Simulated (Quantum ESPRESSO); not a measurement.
## BaTiO3, cubic perovskite: band edges under a change of volume

How fast do the gaps move when the cell is scaled evenly? The symmetry of the cell is held, so distortions that would lower it, which this phase may prefer, aren't tested.

Calculated with Quantum ESPRESSO 7.5, PBEsol, PseudoDojo 0.4.1 norm-conserving potentials, cutoff 1170 eV, Fermi–Dirac smearing 0.02 eV, k-mesh 7×7×7, no spin polarisation, no spin-orbit coupling.

Reference cell, relaxed at zero pressure with PBEsol (Pm-3m): a = 3.9724 Å, b = 3.9724 Å, c = 3.9724 Å, α = 90.00°, β = 90.00°, γ = 90.00°.

```
atom       x       y       z
  Ba  0.0000  0.0000  0.0000
  Ti  0.5000  0.5000  0.5000
   O  0.5000  0.5000  0.0000
   O  0.5000  0.0000  0.5000
   O  0.0000  0.5000  0.5000
```

Levels are read on the k-mesh and along lines from Γ to X = (0, 0.5, 0), M = (0.5, 0.5, 0) and R = (0.5, 0.5, 0.5) in the reciprocal basis of this cell (the letters only name these points), and count from the highest filled level.

| ln(V/V0) | gap (eV) | direct gap at Γ (eV) |
| --- | --- | --- |
| −0.0619 | 1.920 | 1.957 |
| −0.0408 | 1.881 | 1.944 |
| 0.0000 | 1.801 | 1.913 |
| 0.0198 | 1.762 | 1.895 |
| 0.0392 | 1.723 | 1.874 |
| 0.0583 | 1.685 | 1.853 |

**Question.** Fit the direct gap at Γ and give it at ln(V/V0) = −0.0202, a row left out above.

A straight line through the 6 rows: the means are 0.002433 for ln(V/V0) and 1.906 for the level, Σ(Δx)² = 0.01079 and ΣΔxΔy = −0.009269, so the slope is −0.009269/0.01079 = −0.8592 and the intercept 1.906 − (−0.8592)(0.002433) = 1.9081.

The slope is the volume deformation potential of this gap, −0.86 eV, as a mean over the range. The line gives 1.925 eV. The run itself gives 1.930 eV, so the estimate misses by 0.005 eV; the fitted rows themselves lie up to 0.005 eV off the law.

The rows curve: the slope runs from −0.62 between the first two to −1.10 eV between the last two, so the line is a mean over the range.

The gap lies below the direct one at Γ in every row. Semilocal functionals give gaps that are too small, and the error differs from valley to valley, so the order of close valleys can be wrong too.

Measured cost of this study's runs, whether or not they are used above (Quantum ESPRESSO's pw.x, PBEsol, BaTiO3, 5 atoms, k-mesh 7×7×7, cutoff 1170.1 eV), all on 8 MPI ranks of Arm Neoverse V1, shared host:

| run | runs | wall time |
| --- | --- | --- |
| cell relaxation | 1 | 23 s |
| relaxation of atoms and bands at fixed density | 7 | 19 to 21 s each |

[Logs are printed without paths, hosts, clocks, repeated set-up lines and the standing remarks that a program may print on its own settings, such as how far it seeks lower states.]
